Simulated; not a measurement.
# InP/GaAs: short-period superlattices, part 4 of 5

Wanted: band edges and complex bands along the stacking of InP/GaAs. The crystals are InP zinc blende(111) and GaAs zinc blende(111), on a common net of side 4.14 Å (-1.8 % and +1.8 % against typed lattice constants near PBE's). Layer spacings come from each crystal relaxed along the normal on that net, and the joins take the mean spacing. The stacks are then relaxed. The first steps treat the bulk crystals alone. r2SCAN has lattice constants of its own, so the true strain differs.

r2SCAN DFT, plane waves, PAW files (the session's first sound run).

So far, gap on path (eV): step 3 (band edges, strain -0.0176, crystal InP zinc blende(111)) 1.07; step 5 (the bulk crystal and its band edges, strain 0.0182, crystal GaAs zinc …) 0.389; step 7 (band edges of the superlattice, atomic layers of each crystal 6×6, k-mesh 8×8×2) 0.688.

## Step 9: Relaxing the interfaces, stack InP 6 / GaAs 2, atomic layers of each crystal 6×2

This step: r2SCAN DFT, plane waves, PAW files.

System of this step: InP (6) / GaAs (2). The cell holds 8 atoms: 3 P, 3 In, 1 As and 1 Ga. Its edges and angles: a = 4.140 Å, b = 4.140 Å, c = 13.717 Å, α = 98.7°, β = 81.3°, γ = 120.0°. Regions: 0: InP, 6 atoms (3 P and 3 In); 1: GaAs, 2 atoms (1 As and 1 Ga). The structure's axis is c.

The stack is relaxed at a fixed cell, since the spacings at the joins were only estimated. The total length stays as laid.

Input file input.yaml:

```yaml
crystal:
  lattice:
    - [4.14, 0.0, 0.0]
    - [-2.07, 3.5853451717, 0.0]
    - [2.07, -1.1951150572, 13.5071646121]
  atoms:
    - { symbol: P, position: [0.0, 0.0, 0.0] }
    - { symbol: In, position: [0.3117963691, 0.6882036309, 0.0646108926] }
    - { symbol: P, position: [0.2487554073, 0.7512445927, 0.253733778] }
    - { symbol: In, position: [0.5605517765, 0.4394482235, 0.3183446706] }
    - { symbol: P, position: [0.4975108147, 0.5024891853, 0.507467556] }
    - { symbol: In, position: [-0.1906928162, 0.1906928162, 0.5720784486] }
    - { symbol: As, position: [-0.2525213938, 0.2525213938, 0.7575641814] }
    - { symbol: Ga, position: [0.0618285776, 0.9381714224, 0.8145142672] }
kpoints:
  mp_grid: { grid: [8, 8, 2] }
scf:
  occupations: { method: fixed }
  max_iter: 120
hamiltonian:
  xc: r2scan
output:
  eigenvalues: false
  forces: true
relax:
  f_tol: 0.02
  max_steps: 40
```

The run is started by

```console
$ dft run input.yaml --threads 4 --pin off --max-ram 8192MiB --backend cpu --events-out ev --progress --plain --runs-dir out
```

Numbers of over 12 decimals in the logs are rounded to 6 here.

The program printed:

```text
Warning: crystal.symmetry: narrowed to the stabiliser of the k-point mesh — unitary ops 6 → 2; excluded 4 operations that carry a point of the 8×8×2 mesh (shift [0, 0, 0]) off the mesh (the run samples exactly the mesh kpoints.mp_grid names, as under crystal.symmetry.detect: false, and its converged state has the mesh's symmetry, not the crystal's; ε∞, the Born charges and the force constants of a linear response (`dielectric:` by the response, `phonons.method: dfpt`) are averaged over those of the crystal's operations that the state keeps within a tolerance, where `mesh_tensors`, `unaveraged_element` or `gamma_mean_max_change_ev_ang2` stands beside them; [rest of the remark cut]
[...]
Crystal: 8 atoms, lattice volume = 200.491 Å³
Basis set: ecut = 500 eV, 5077 PW (Γ), exchange–correlation on 128×128×432 points (64 copies of the dense FFT grid, shifted against one another)
Bands: 50, of which v1, the nominal top of the filled ones, is band 41 counted from 1 (40 counted from 0)
Symmetry: 2 space group operations
k-points: 42 of 128 (time reversal used)
[...]
SCF iter   1: F=—  HF=-27770.768049 eV  |F-HF|=—  |Δ(HF+E_count)|=         —  Δρ=6.95e-3  dr2=6.67e-2  dr2_τ=3.69e-2  ethr=1.77e-3  ⟨swp⟩=5.8  Hψ=7922  notcnv=0  defer=255
[...]
SCF iter   6: F=-27770.796152 eV  HF=-27770.796152 eV  |F-HF|=2.78e-7  |Δ(HF+E_count)|=   4.58e-6  Δρ=3.03e-5  dr2=2.89e-6  dr2_τ=6.25e-8  ethr=1.22e-8  ⟨swp⟩=5.0  Hψ=7829  notcnv=0
SCF 1 converged in 6 iterations: F = -27770.796152 eV  dr2 = 2.89e-6
[...]
relax step   1: F+E_penalty+E_count = -27770.79615174 eV  Δ(F+E_penalty+E_count) = +0.000e0 eV  max|allowed force component| = 1.184e0 eV/Å  Δτ_max = 0.0000 Å  (6 SCF iters, dr2 threshold 1.00e-5 eV, accepted)
[...]
SCF iter   6: F=-27770.927731 eV  HF=-27770.927731 eV  |F-HF|=1.89e-7  |Δ(HF+E_count)|=   2.55e-6  Δρ=5.04e-5  dr2=6.39e-6  dr2_τ=1.41e-7  ethr=5.56e-8  ⟨swp⟩=5.0  Hψ=7309  notcnv=0
SCF 2 converged in 6 iterations: F = -27770.927731 eV  dr2 = 6.39e-6
relax step   2: F+E_penalty+E_count = -27770.92773083 eV  Δ(F+E_penalty+E_count) = -1.316e-1 eV  max|allowed force component| = 3.909e-1 eV/Å  Δτ_max = 0.1520 Å  (6 SCF iters, dr2 threshold 8.77e-5 eV, accepted)
SCF iter   1: F=—  HF=-27770.887082 eV  |F-HF|=—  |Δ(HF+E_count)|=         —  Δρ=2.96e-3  dr2=1.10e-2  dr2_τ=4.93e-2  ethr=2.05e-4  ⟨swp⟩=5.4  Hψ=4799  notcnv=0  defer=167
[...]
SCF iter   5: F=-27770.942586 eV  HF=-27770.942586 eV  |F-HF|=8.24e-9  |Δ(HF+E_count)|=   7.55e-6  Δρ=3.94e-5  dr2=3.48e-6  dr2_τ=1.24e-7  ethr=1.16e-8  ⟨swp⟩=4.0  Hψ=8396  notcnv=0
SCF 3 converged in 5 iterations: F = -27770.942586 eV  dr2 = 3.48e-6
relax step   3: F+E_penalty+E_count = -27770.94258608 eV  Δ(F+E_penalty+E_count) = -1.486e-2 eV  max|allowed force component| = 9.789e-2 eV/Å  Δτ_max = 0.0556 Å  (5 SCF iters, dr2 threshold 9.55e-6 eV, accepted)
[...]
relax step   4: F+E_penalty+E_count = -27770.94353446 eV  Δ(F+E_penalty+E_count) = -9.484e-4 eV  max|allowed force component| = 6.170e-3 eV/Å  Δτ_max = 0.0093 Å  (5 SCF iters, dr2 threshold 6.01e-7 eV, accepted)
[...]
SCF iter   2: F=-27770.943535 eV  HF=-27770.943534 eV  |F-HF|=3.12e-8  |Δ(HF+E_count)|=   3.18e-8  Δρ=5.34e-6  dr2=5.49e-8  dr2_τ=7.01e-10  ethr=1.22e-10  ⟨swp⟩=3.0  Hψ=7982  notcnv=0
SCF 5 converged in 2 iterations: F = -27770.943535 eV  dr2 = 5.49e-8
relax step   5: F+E_penalty+E_count = -27770.94353452 eV  Δ(F+E_penalty+E_count) = -5.855e-8 eV  max|allowed force component| = 6.203e-3 eV/Å  Δτ_max = 0.0000 Å  (2 SCF iters, accepted)
[...]
SCF iter   2: F=-27770.943535 eV  HF=-27770.943535 eV  |F-HF|=1.40e-8  |Δ(HF+E_count)|=   2.20e-8  Δρ=3.44e-6  dr2=2.35e-8  dr2_τ=2.67e-10  ethr=6.70e-11  ⟨swp⟩=4.0  Hψ=5990  notcnv=0
SCF 6 converged in 2 iterations: F = -27770.943535 eV  dr2 = 2.35e-8
SCF converged after 2 iterations
Free energy (F): -27770.943535 eV
[...]
Internal energy: -27770.943535 eV  (E = F + TS)
E sigma→0 (E₀):  -27770.943535 eV
Fermi energy:    6.811038 eV
[...]
--- Forces (eV/Å), atoms counted from 1 ---
  atom   1  P     -0.00003496     0.00002018     0.00013510
  atom   2  In     0.00001125    -0.00000649    -0.00098462
  atom   3  P      0.00000730    -0.00000421    -0.00109963
  atom   4  In    -0.00000374     0.00000216     0.00185425
  atom   5  P      0.00004121    -0.00002379    -0.00135344
  atom   6  In    -0.00001835     0.00001059    -0.00027236
  atom   7  As    -0.00002503     0.00001445     0.00622338
  atom   8  Ga     0.00002221    -0.00001282    -0.00455568
  max |Σ_I F_I| component: 5.30e-5 eV/Å
--- Relaxed structure (5 steps of the walk, 5 accepted, 0 SCFs on fresh bases) ---
  F+E_penalty+E_count = -27770.94353452 eV   max|allowed force component| = 6.203e-3 eV/Å
  atoms:
    - { symbol: P, position: [0.000866749, -0.000866749, -0.00259] }
    - { symbol: In, position: [0.312699, 0.687301, 0.061912] }
    - { symbol: P, position: [0.249715, 0.750285, 0.250880] }
    - { symbol: In, position: [0.561443, 0.438557, 0.315694] }
    - { symbol: P, position: [0.498427, 0.501573, 0.504712] }
    - { symbol: In, position: [-0.189873, 0.189873, 0.569611] }
    - { symbol: As, position: [-0.255139, 0.255139, 0.765393] }
    - { symbol: Ga, position: [0.059089, 0.940911, 0.822702] }
[...]
```

Wall time 79 s (4 threads of Arm Neoverse V1, shared host); peak memory 1.1 GiB.

The steps of the relaxation:

| step | energy less that of the first step (eV) | largest force component (eV/Å) |
| --- | --- | --- |
| 1 | 0.0000 | 1.1843 |
| 2 | -0.1316 | 0.3909 |
| 3 | -0.1464 | 0.0979 |
| 4 | -0.1474 | 0.0062 |
| 5 | -0.1474 | 0.0062 |

The atoms that moved most (Å):

| atom | dx | dy | dz | length |
| --- | --- | --- | --- | --- |
| Ga8 | 0.000 | 0.000 | 0.111 | 0.111 |
| As7 | 0.000 | 0.000 | 0.106 | 0.106 |
| P3 | 0.000 | 0.000 | -0.039 | 0.039 |
| P5 | 0.000 | 0.000 | -0.037 | 0.037 |
| In2 | 0.000 | 0.000 | -0.036 | 0.036 |
| In4 | 0.000 | 0.000 | -0.036 | 0.036 |
| P1 | 0.000 | 0.000 | -0.035 | 0.035 |
| In6 | 0.000 | 0.000 | -0.033 | 0.033 |

Numbers from this step:

```
free energy  : -27770.9435 eV
Fermi energy : 6.811 eV
```

The largest force component on a free atom ends at 0.0062 eV/Å.

## Step 10: Band edges of the superlattice, atomic layers of each crystal 6×2, k-mesh 8×8×2

Another period, with its own band edges.

Input file input.yaml:

```yaml
crystal:
  lattice:
    - [4.14, 0.0, 0.0]
    - [-2.07, 3.5853451717, 0.0]
    - [2.07, -1.1951150572, 13.5071646121]
  atoms:
    - { symbol: P, position: [0.0008667487, -0.0008667487, -0.0025900008] }
    - { symbol: In, position: [0.3126985028, 0.6873014972, 0.0619121275] }
    - { symbol: P, position: [0.249715411, 0.750284589, 0.2508800459] }
    - { symbol: In, position: [0.5614434034, 0.4385565966, 0.3156935824] }
    - { symbol: P, position: [0.498427437, 0.501572563, 0.5047115795] }
    - { symbol: In, position: [-0.1898728291, 0.1898728291, 0.5696111052] }
    - { symbol: As, position: [-0.255139431, 0.255139431, 0.7653930897] }
    - { symbol: Ga, position: [0.0590894925, 0.9409105075, 0.8227022648] }
kpoints:
  mp_grid: { grid: [8, 8, 2] }
  band_path: { path: [VBM, CBM], npoints: 24 }
scf:
  occupations: { method: fixed }
  max_iter: 120
hamiltonian:
  xc: r2scan
output:
  eigenvalues: true
  write_potential: true
  write_density: true
  volumetric_format: npy
```

The program printed:

```text
[...]
Crystal: 8 atoms, lattice volume = 200.491 Å³
Basis set: ecut = 500 eV, 5077 PW (Γ), exchange–correlation on 128×128×432 points (64 copies of the dense FFT grid, shifted against one another)
Bands: 50, of which v1, the nominal top of the filled ones, is band 41 counted from 1 (40 counted from 0)
Symmetry: 2 space group operations
[...]
k-points: 42 of 128 (time reversal used)
[...]
SCF iter   1: F=—  HF=-27770.915204 eV  |F-HF|=—  |Δ(HF+E_count)|=         —  Δρ=6.98e-3  dr2=6.64e-2  dr2_τ=3.63e-2  ethr=1.77e-3  ⟨swp⟩=5.8  Hψ=7922  notcnv=0  defer=251
[...]
SCF iter   8: F=-27770.943534 eV  HF=-27770.943535 eV  |F-HF|=4.80e-8  |Δ(HF+E_count)|=   5.88e-8  Δρ=2.90e-6  dr2=6.67e-8  dr2_τ=1.48e-9  ethr=1.22e-10  ⟨swp⟩=12.3  Hψ=9923  notcnv=0
SCF 1 converged in 8 iterations: F = -27770.943534 eV  dr2 = 6.67e-8
[...]
SCF converged after 8 iterations
Free energy (F): -27770.943534 eV
[...]
Internal energy: -27770.943534 eV  (E = F + TS)
E sigma→0 (E₀):  -27770.943534 eV
Fermi energy:    6.811045 eV
[...]
--- Band table (eV; the first three rows and the last of 42) ---
  k-point 0: bands = [... 37 lower, 6.2794, 6.7667, 6.8110, 6.8110, 7.6181, 8.3381, 8.8503, 9.0428, ... 5 higher]
  k-point 1: bands = [... 37 lower, 6.5740, 6.5740, 6.6510, 6.6511, 8.0190, 8.7784, 8.8251, 8.9286, ... 5 higher]
  k-point 2: bands = [... 37 lower, 5.7410, 6.2819, 6.5643, 6.6248, 8.6756, 9.1671, 9.6357, 9.7889, ... 5 higher]
  k-point 41: bands = [... 37 lower, 4.8391, 5.0279, 5.4914, 5.5792, 8.8614, 9.1974, 9.3550, 9.4601, ... 5 higher]
```

Run time: 98 s. Hardware: 4 threads; peak memory 1.2 GiB; 6.4 min of CPU time.

Numbers from this step:

```yaml
gap_on_the_k_mesh: 0.8070 eV
gap_on_path: 0.8070 eV, by band count; negative where bands overlap
edge_places_on_path: 0, 0 1/A along the path
```

Levels at VBM (eV): -6.03, -3.79, -3.49, -1.07, -1.07, -0.66, -0.66, -0.53, -0.53, -0.04, 0.00, 0.00, 0.81, 1.53, 2.04, 2.23, 4.29, 4.30, 4.30, 4.94, 4.94.

The searched edges give 0.807 eV, as on the mesh.

Between step 7 and this run (8 atoms and atomic layers of each crystal 6×2) the value for the gap on path moves from 0.688 eV to 0.807 eV.

## Step 11: Minibands and complex bands along the stacking, atomic layers of each crystal 6×2

This step: r2SCAN DFT, plane waves, PAW files; complex bands by layer matching along the plane's normal.

The whole cell is now the period, so open channels are minibands and Im kz is the decay through the stack.

Edit input.yaml of step 10 so:

```diff
@@ -16,3 +16,2 @@
   mp_grid: { grid: [8, 8, 2] }
-  band_path: { path: [VBM, CBM], npoints: 24 }
 scf:
@@ -24,4 +23,6 @@
   eigenvalues: true
-  write_potential: true
-  write_density: true
-  volumetric_format: npy
+  transmission:
+    leads: [[0, 0]]
+    kpoints: [[0.0, 0.0], [0.5, 0.0]]
+    e_range: [-1.5, 2.31]
+    de: 0.05
```

The program printed:

```text
[...]
Crystal: 8 atoms, lattice volume = 200.491 Å³
Basis set: ecut = 500 eV, 5077 PW (Γ), exchange–correlation on 128×128×432 points (64 copies of the dense FFT grid, shifted against one another)
Bands: 50, of which v1, the nominal top of the filled ones, is band 41 counted from 1 (40 counted from 0)
Symmetry: 2 space group operations
[...]
k-points: 42 of 128 (time reversal used)
[...]
SCF iter   1: F=—  HF=-27770.915204 eV  |F-HF|=—  |Δ(HF+E_count)|=         —  Δρ=6.98e-3  dr2=6.64e-2  dr2_τ=3.63e-2  ethr=1.77e-3  ⟨swp⟩=5.8  Hψ=7922  notcnv=0  defer=251
[...]
SCF iter   8: F=-27770.943534 eV  HF=-27770.943535 eV  |F-HF|=4.80e-8  |Δ(HF+E_count)|=   5.88e-8  Δρ=2.90e-6  dr2=6.67e-8  dr2_τ=1.48e-9  ethr=1.22e-10  ⟨swp⟩=12.3  Hψ=9923  notcnv=0
SCF 1 converged in 8 iterations: F = -27770.943534 eV  dr2 = 6.67e-8
[...]
transmission: 19 of 38 steps passed
transmission: 38 of 38 steps passed
SCF converged after 8 iterations
Free energy (F): -27770.943534 eV
[...]
Internal energy: -27770.943534 eV  (E = F + TS)
E sigma→0 (E₀):  -27770.943534 eV
Fermi energy:    6.811045 eV
[...]
--- Band table (eV; the first three rows and the last of 42) ---
  k-point 0: bands = [... 37 lower, 6.2794, 6.7667, 6.8110, 6.8110, 7.6181, 8.3381, 8.8503, 9.0428, ... 5 higher]
  k-point 1: bands = [... 37 lower, 6.5740, 6.5740, 6.6510, 6.6511, 8.0190, 8.7784, 8.8251, 8.9286, ... 5 higher]
  k-point 2: bands = [... 37 lower, 5.7410, 6.2819, 6.5643, 6.6248, 8.6756, 9.1671, 9.6357, 9.7889, ... 5 higher]
  k-point 41: bands = [... 37 lower, 4.8391, 5.0279, 5.4914, 5.5792, 8.8614, 9.1974, 9.3550, 9.4601, ... 5 higher]
--- Transmission ---
  basis      : 151 plane waves across, 19 finite elements along
  points     : 2, as listed
[...]
channels       : 0.000000e0 a spin
[...]
slowest decay  : 0.0592 /Å at (0.0000, 0.0000)
```

Elapsed: 43 s, on 4 threads; peak memory 1.3 GiB; 2.8 min of CPU time.

Numbers from this step:

```yaml
decay_constant_at_the_filling_level_zone_centre: 0.0592 Å⁻¹
decay_constant_at_the_filling_level_slowest_listed_point: 0.0592 Å⁻¹
```

Lower lead, k parallel (0, 0); values up to 1.334 1/Å, a degenerate pair printed once or twice; energies at which all values exceed this have no row. The Im kz of the slowest decaying states by energy, zero at the highest filled level on the SCF mesh:

| energy (eV) | decay 1 (Å⁻¹) | decay 2 (Å⁻¹) | decay 3 (Å⁻¹) | decay 4 (Å⁻¹) |
| --- | --- | --- | --- | --- |
| -1.400 | 0.388 | 0.388 | 1.21 | 1.23 |
| -1.200 | 0.253 | 1.17 | 1.21 | - |
| -1.000 | 0.0527 | 0.0527 | 1.13 | 1.20 |
| -0.800 | 1.09 | 1.18 | 1.18 | - |
| -0.600 | 0.0389 | 0.0390 | 1.04 | 1.16 |
| -0.400 | 0.994 | 1.14 | - | - |
| -0.200 | 0.0259 | 0.0259 | 0.942 | 1.13 |
| 0.000 | 0.00387 | 0.00469 | 0.0249 | 0.887 |
| 0.200 | 0.0519 | 0.209 | 0.209 | 0.829 |
| 0.400 | 0.0592 | 0.280 | 0.280 | 0.768 |
| 0.600 | 0.0532 | 0.325 | 0.325 | 0.700 |
| 0.800 | 0.0119 | 0.356 | 0.625 | 1.03 |
| 1.000 | 0.379 | 0.536 | 1.01 | - |
| 1.200 | 0.395 | 0.411 | 0.992 | 0.992 |
| 1.400 | 0.141 | 0.293 | 0.405 | 0.971 |
| 1.600 | 0.315 | 0.412 | 0.949 | 1.29 |
| 1.800 | 0.253 | 0.415 | 0.927 | 0.927 |
| 2.000 | 0.414 | 0.904 | 0.904 | 1.23 |
| 2.200 | 0.110 | 0.411 | 0.880 | 1.21 |

Lower lead, k parallel (0, 0). Table of Re kz of states that move upwards by energy, zero at the highest filled level on the SCF mesh:

| energy (eV) | channel 1 (Å⁻¹) | channel 2 (Å⁻¹) | channel 3 (Å⁻¹) |
| --- | --- | --- | --- |
| -1.50 | - | - | - |
| -1.35 | -0.206 | - | - |
| -1.25 | -0.193 | - | - |
| -1.10 | -0.174 | - | - |
| -1.00 | -0.161 | - | - |
| -0.85 | -0.208 | -0.207 | -0.143 |
| -0.70 | -0.124 | -0.0548 | -0.0548 |
| -0.60 | -0.111 | - | - |
| -0.45 | -0.0902 | 0.0777 | 0.0777 |
| -0.30 | -0.0680 | 0.173 | 0.173 |
| -0.20 | -0.0510 | - | - |
| -0.05 | -0.114 | -0.114 | -0.00903 |
| 0.00 | - | - | - |
| 0.05 | - | - | - |
| 0.20 | - | - | - |
| 0.35 | - | - | - |
| 0.45 | - | - | - |
| 0.60 | - | - | - |
| 0.75 | - | - | - |
| 0.85 | 0.0313 | - | - |
| 1.00 | 0.0792 | - | - |
| 1.10 | 0.116 | - | - |
| 1.25 | - | - | - |
| 1.40 | - | - | - |
| 1.50 | - | - | - |
| 1.65 | 0.103 | - | - |
| 1.80 | 0.153 | - | - |
| 1.90 | 0.186 | - | - |
| 2.05 | - | - | - |
| 2.15 | -0.198 | - | - |
| 2.30 | - | - | - |

Lower lead, k parallel (0.5, 0); values up to 1.334 1/Å, a degenerate pair printed once or twice; energies at which all values exceed this have no row. The Im kz of the slowest decaying states by energy, zero at the highest filled level on the SCF mesh:

| energy (eV) | decay 1 (Å⁻¹) | decay 2 (Å⁻¹) | decay 3 (Å⁻¹) | decay 4 (Å⁻¹) |
| --- | --- | --- | --- | --- |
| -1.400 | 0.252 | 0.980 | - | - |
| -1.200 | 0.262 | 0.950 | - | - |
| -1.000 | 0.0292 | 0.0299 | 0.269 | 0.920 |
| -0.800 | 0.0923 | 0.184 | 0.274 | 0.890 |
| -0.600 | 0.121 | 0.248 | 0.276 | 0.859 |
| -0.400 | 0.139 | 0.276 | 0.291 | 0.827 |
| -0.200 | 0.151 | 0.275 | 0.323 | 0.794 |
| 0.000 | 0.158 | 0.271 | 0.348 | 0.759 |
| 0.200 | 0.161 | 0.266 | 0.367 | 0.724 |
| 0.400 | 0.161 | 0.258 | 0.382 | 0.686 |
| 0.600 | 0.157 | 0.249 | 0.394 | 0.646 |
| 0.800 | 0.150 | 0.238 | 0.403 | 0.604 |
| 1.000 | 0.138 | 0.224 | 0.409 | 0.559 |
| 1.200 | 0.119 | 0.207 | 0.413 | 0.509 |
| 1.400 | 0.0914 | 0.186 | 0.415 | 0.454 |
| 1.600 | 0.0291 | 0.159 | 0.390 | 0.415 |
| 1.800 | 0.119 | 0.313 | 0.414 | - |
| 2.000 | 0.215 | 0.410 | - | - |
| 2.200 | 0.0932 | 0.106 | 0.406 | - |

At the listed wavevectors the last open channel is at -0.05 eV and the next at +0.85 eV on the grid. At +0.40 eV, the grid energy nearest the filling level (the middle of the gap on the SCF mesh), the slowest state at the listed wavevectors decays with κ = 0.0592 Å⁻¹, its amplitude falling by e over 17 Å.

## Step 12: Relaxing the interfaces, stack InP 2 / GaAs 2, atomic layers of each crystal 2×2

This step: r2SCAN DFT, plane waves, PAW files.

System of this step: InP (2) / GaAs (2). The cell holds 4 atoms: 1 P, 1 In, 1 As and 1 Ga. Cell: a = 4.140 Å, b = 4.140 Å, c = 7.069 Å, α = 73.0°, β = 107.0°, γ = 120.0°. Regions: 0: InP, 2 atoms (1 P and 1 In); 1: GaAs, 2 atoms (1 As and 1 Ga). The structure's axis is c.

The stack is relaxed at a fixed cell, since the spacings at the joins were only estimated. The total length stays as laid.

Input file input.yaml:

```yaml
crystal:
  lattice:
    - [4.14, 0.0, 0.0]
    - [-2.07, 3.5853451717, 0.0]
    - [-2.07, 1.1951150572, 6.6527167981]
  atoms:
    - { symbol: P, position: [0.0, 0.0, 0.0] }
    - { symbol: In, position: [0.3770603293, 0.6229396707, 0.1311809879] }
    - { symbol: As, position: [0.5025923189, 0.4974076811, 0.5077769566] }
    - { symbol: Ga, position: [0.8744680105, 0.1255319895, 0.6234040314] }
kpoints:
  mp_grid: { grid: [8, 8, 4] }
scf:
  occupations: { method: fixed }
  max_iter: 120
hamiltonian:
  xc: r2scan
output:
  eigenvalues: false
  forces: true
relax:
  f_tol: 0.02
  max_steps: 40
```

The program printed:

```text
[...]
Crystal: 4 atoms, lattice volume = 98.748 Å³
Basis set: ecut = 500 eV, 2491 PW (Γ), exchange–correlation on 128×128×216 points (64 copies of the dense FFT grid, shifted against one another)
Bands: 28, of which v1, the nominal top of the filled ones, is band 23 counted from 1 (22 counted from 0)
Symmetry: 2 space group operations
k-points: 78 of 256 (time reversal used)
[...]
atom   4  Ga    -0.00001289     0.00000744    -0.00300575
  max |Σ_I F_I| component: 3.68e-5 eV/Å
--- Relaxed structure (5 steps of the walk, 5 accepted, 0 SCFs on fresh bases) ---
  F+E_penalty+E_count = -15027.47446700 eV   max|allowed force component| = 5.760e-3 eV/Å
  atoms:
    - { symbol: P, position: [-0.00363836, 0.00363836, -0.010883] }
    - { symbol: In, position: [0.373528, 0.626472, 0.120645] }
    - { symbol: As, position: [0.506039, 0.493961, 0.518048] }
    - { symbol: Ga, position: [0.878192, 0.121808, 0.634551] }
[...]
[key lines of the parts left out:]
SCF converged after 2 iterations
Free energy (F): -15027.474467 eV
Fermi energy:    6.906512 eV
```

Wall time 53 s (4 threads); peak memory 0.73 GiB; 3.5 min of CPU time.

Step by step:

| step | energy less that of the first step (eV) | largest force component (eV/Å) |
| --- | --- | --- |
| 1 | 0.0000 | 1.1820 |
| 2 | -0.1352 | 0.4029 |
| 3 | -0.1465 | 0.0996 |
| 4 | -0.1470 | 0.0207 |
| 5 | -0.1470 | 0.0058 |

The atoms that moved most (Å):

| atom | dx | dy | dz | length |
| --- | --- | --- | --- | --- |
| Ga4 | 0.000 | 0.000 | 0.074 | 0.074 |
| P1 | 0.000 | 0.000 | -0.072 | 0.072 |
| In2 | 0.000 | 0.000 | -0.070 | 0.070 |
| As3 | 0.000 | 0.000 | 0.068 | 0.068 |

The largest force component on a free atom ends at 0.0058 eV/Å.

(Part 4 of 5 ends here.)

[Logs are printed without paths, hosts, clocks, repeated set-up lines and the standing remarks that a program may print on its own settings, such as how far it seeks lower states.]

[Hosts, paths, dates, database ids (printed as entryN), source tags and the programs' standing remarks are cut or masked in the printed files.]
